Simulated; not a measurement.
# Calculated records

```
Bi chain started as a zigzag under tension and compression
1.0
     9.00000    0.00000    0.00000
     0.00000    7.50000    0.00000
     0.00000    0.00000    5.43175
Bi
2
Direct
  0.43460 0.50000 0.00000
  0.56540 0.50000 0.50000
# method: DFT PBE, plane waves, PAW; relaxation at a fixed period (and 2 further levels or steps)
# program: unnamed code
# settings of one run: stretch 1.3, cutoff 420 eV, 1×1×15 k-mesh, Fermi-Dirac occupations, smearing width 0.05 eV, collinear spin, starting moments 0.5 0.5 μB
# cost: 19 runs, 30 min in all on 4 threads of AMD EPYC 7R43, shared host (the runs of this entry)
# notes: Values taken over the cell’s volume include its vacuum. The program’s warnings: filled band counts differ across k points and seeded moment not kept. Spin-orbit coupling is left out. Spin-orbit coupling is left out, which matters for the bands of heavy atoms.
# relaxed cell length: 4.178 Å
# conductance at period × 0.88: 2.00 G₀
# conductance at period × 1.0: 1.00 G₀
# conductance at period × 1.13: 1.00 G₀
# conductance at period × 1.3: 3.00 G₀
# absolute moment at period × 0.88: 0 μB
# absolute moment at period × 1.0: 0 μB
# absolute moment at period × 1.3: 0 μB
```

[Logs are printed without paths, hosts, clocks, repeated set-up lines and the standing remarks that a program may print on its own settings, such as how far it seeks lower states.]

[Hosts, paths, dates, database ids (printed as entryN), source tags and the programs' standing remarks are cut or masked in the printed files.]
